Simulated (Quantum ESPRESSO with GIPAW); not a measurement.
## 11B and 13C NMR of C6H4BClO2, calculated

Aim: the magnetic shielding of every site in C6H4BClO2.

Main program and level: Quantum ESPRESSO with GIPAW 8.0dev (patched build); DFT, PBEsol, plane-wave PAW (pslibrary 1.0.0 recipes), scalar-relativistic, GIPAW; a patched development version of the program.

## (1) The starting structure

It takes space group C2/c (No. 15, monoclinic). The conventional cell has a = 10.558 Å, b = 9.818 Å, c = 7.137 Å, α = 90.00°, β = 118.75°, γ = 90.00°. Cl has 1 B at 1.74 Å nearest. O has 1 C at 1.38 Å and 1 B at 1.39 Å nearest. C has 1 H at 1.09 Å and 2 C at 1.40 Å nearest. Nearest to C lie 1 H at 1.09 Å and 2 C at 1.38 to 1.40 Å. Nearest to C lie 2 C at 1.38 to 1.39 Å and 1 O at 1.38 Å. B has 2 O at 1.39 Å and 1 Cl at 1.74 Å nearest. Farther neighbours and most contacts between anions are not listed.

The cell is an entry of the Crystallography Open Database; it need not be the form that is stable at ambient conditions.

This structure had its atoms relaxed beforehand (DFT, PBEsol, plane-wave PAW (pslibrary 1.0.0 recipes), Quantum ESPRESSO with GIPAW), starting from the database entry, since shieldings follow bond lengths closely.

## (2) The SCF step

GIPAW is a response on top of the ground state, so the wavefunctions come first. Their errors pass straight into the induced current, hence the tight threshold. No empty states are asked for: the response is solved without them. The mesh has a spacing of 0.34 Å⁻¹ at most. The PAW files were made with ld1.x from the pslibrary 1.0.0 recipes, with GIPAW reconstruction switched on.

File scf.in:

```
&control
  calculation = 'scf'
  prefix = 'x'
  outdir = './tmp/'
  pseudo_dir = './'
/
&system
  ibrav = 0
  nat = 28
  ntyp = 5
  ecutwfc = 55
  ecutrho = 330
  nbnd = 50
/
&electrons
  conv_thr = 1.0d-10
  mixing_beta = 0.7
  electron_maxstep = 100
/
ATOMIC_SPECIES
  Cl 35.450 Cl.pbesol-n-kjpaw_psl.1.0.0-gipaw.UPF
  O 15.999 O.pbesol-n-kjpaw_psl.1.0.0-gipaw.UPF
  C 12.011 C.pbesol-n-kjpaw_psl.1.0.0-gipaw.UPF
  B 10.810 B.pbesol-n-kjpaw_psl.1.0.0-gipaw.UPF
  H 1.008 H.pbesol-kjpaw_psl.1.0.0-gipaw.UPF
CELL_PARAMETERS angstrom
  5.27920000 -4.90900000 0.00000000
  5.27920000 4.90900000 0.00000000
  -3.43281684 0.00000000 6.25719886
ATOMIC_POSITIONS crystal
  Cl 0.09307380 0.90692620 0.75000000
  Cl 0.90692620 0.09307380 0.25000000
  O 0.23155987 0.53471526 0.72352613
  O 0.46528474 0.76844013 0.77647387
  O 0.76844013 0.46528474 0.27647387
  O 0.53471526 0.23155987 0.22352613
  C 0.65136841 0.20821111 0.73592379
  C 0.79178889 0.34863159 0.76407621
  C 0.34863159 0.79178889 0.26407621
  C 0.20821111 0.65136841 0.23592379
  C 0.45596991 0.25561358 0.71991252
  C 0.74438642 0.54403009 0.78008748
  C 0.54403009 0.74438642 0.28008748
  C 0.25561358 0.45596991 0.21991252
  C 0.41076902 0.44845812 0.73465234
  C 0.55154188 0.58923098 0.76534766
  C 0.58923098 0.55154188 0.26534766
  C 0.44845812 0.41076902 0.23465234
  B 0.27044289 0.72955711 0.75000000
  B 0.72955711 0.27044289 0.25000000
  H 0.69261666 0.05670322 0.72452310
  H 0.94329678 0.30738334 0.77547690
  H 0.30738334 0.94329678 0.27547690
  H 0.05670322 0.69261666 0.22452310
  H 0.34546386 0.14616786 0.69734694
  H 0.85383214 0.65453614 0.80265306
  H 0.65453614 0.85383214 0.30265306
  H 0.14616786 0.34546386 0.19734694
K_POINTS automatic
  3 3 3 0 0 0
```

Command:

```
> mpirun -np 4 pw.x -nk 4 -in scf.in > scf.out
```

Log:

```text
using ibrav=0 with symmetry is DISCOURAGED, use correct ibrav instead

     bravais-lattice index     =            0
     lattice parameter (alat)  =      13.6228  a.u.
     unit-cell volume          =    2188.6066 (a.u.)^3
     number of atoms/cell      =           28
     number of atomic types    =            5
     number of electrons       =       100.00
     number of Kohn-Sham states=           50
     kinetic-energy cutoff     =      55.0000  Ry
     charge density cutoff     =     330.0000  Ry
     scf convergence threshold =      1.0E-10
     mixing beta               =       0.7000
     number of iterations used =            8  plain     mixing
     Exchange-correlation= SLA-PW-PSX-PSC
                           (   1   4  10   8   0   0   0)
[...]
Cl                7.00    35.45000     Cl( 1.00)
     O                 6.00    15.99900     O ( 1.00)
     C                 4.00    12.01100     C ( 1.00)
     B                 3.00    10.81000     B ( 1.00)
     H                 1.00     1.00800     H ( 1.00)

      4 Sym. Ops., with inversion, found ( 2 have fractional translation)
[...]
number of k points=    10
[...]
Dense  grid:   221597 G-vectors     FFT dimensions: (  80,  80,  80)

     Smooth grid:   120531 G-vectors     FFT dimensions: (  72,  72,  64)

     Check: negative core charge=   -0.000007

     Initial potential from superposition of free atoms

     starting charge      99.9988, renormalised to     100.0000
     Starting wfcs are   88 randomized atomic wfcs

     Self-consistent Calculation

     iteration #  1     ecut=    55.00 Ry     beta= 0.70
     Davidson diagonalization with overlap
     ethr =  1.00E-02,  avg # of iterations =  2.0

     total energy              =    -568.85478498 Ry
     estimated scf accuracy    <       2.69601399 Ry

     iteration #  2     ecut=    55.00 Ry     beta= 0.70
     Davidson diagonalization with overlap
     ethr =  2.70E-03,  avg # of iterations =  3.6

     total energy              =    -569.62674574 Ry
     estimated scf accuracy    <       0.43686869 Ry

     iteration #  3     ecut=    55.00 Ry     beta= 0.70
     Davidson diagonalization with overlap
     ethr =  4.37E-04,  avg # of iterations =  6.1

     total energy              =    -569.79478436 Ry
     estimated scf accuracy    <       0.20427966 Ry

[...]
total energy              =    -569.82829551 Ry
[...]
iteration # 29     ecut=    55.00 Ry     beta= 0.70
     Davidson diagonalization with overlap
     ethr =  1.98E-13,  avg # of iterations =  1.9

     total energy              =    -569.82829551 Ry
     estimated scf accuracy    <          1.0E-10 Ry

     iteration # 30     ecut=    55.00 Ry     beta= 0.70
     Davidson diagonalization with overlap
     ethr =  1.00E-13,  avg # of iterations =  5.1

     End of self-consistent calculation
     [one-electron energies left out]

!    total energy              =    -569.82829551 Ry
     total all-electron energy =     -3462.546272 Ry
     estimated scf accuracy    <          2.6E-12 Ry

     The total energy is the sum of the following terms:
     one-electron contribution =    -254.33246530 Ry
     hartree contribution      =     166.66884471 Ry
     xc contribution           =    -116.91672681 Ry
     ewald contribution        =    -159.58497165 Ry
     one-center paw contrib.   =    -205.66297646 Ry

     convergence has been achieved in  30 iterations
[...]
JOB DONE.
```

Elapsed: 3.9 min, on 4 MPI ranks of Arm Neoverse V2, shared host; peak memory 1.9 GiB; 16 min of CPU time.

It converged in 30 cycles to an estimated accuracy of 3e-12 Ry, on 10 irreducible k-points.

[end of part 1 of 2]

[Banner, clock, file and message-heading lines were taken out of the pw.x and gipaw.x logs.]

[Logs are printed without paths, hosts, clocks, repeated set-up lines and the standing remarks that a program may print on its own settings, such as how far it seeks lower states.]

[Hosts, paths, dates, database ids (printed as entryN), source tags and the programs' standing remarks are cut or masked in the printed files.]

[Where no reference line passes its bar on scatter, no shift is given, so a measured shift of this compound may stand uncompared.]
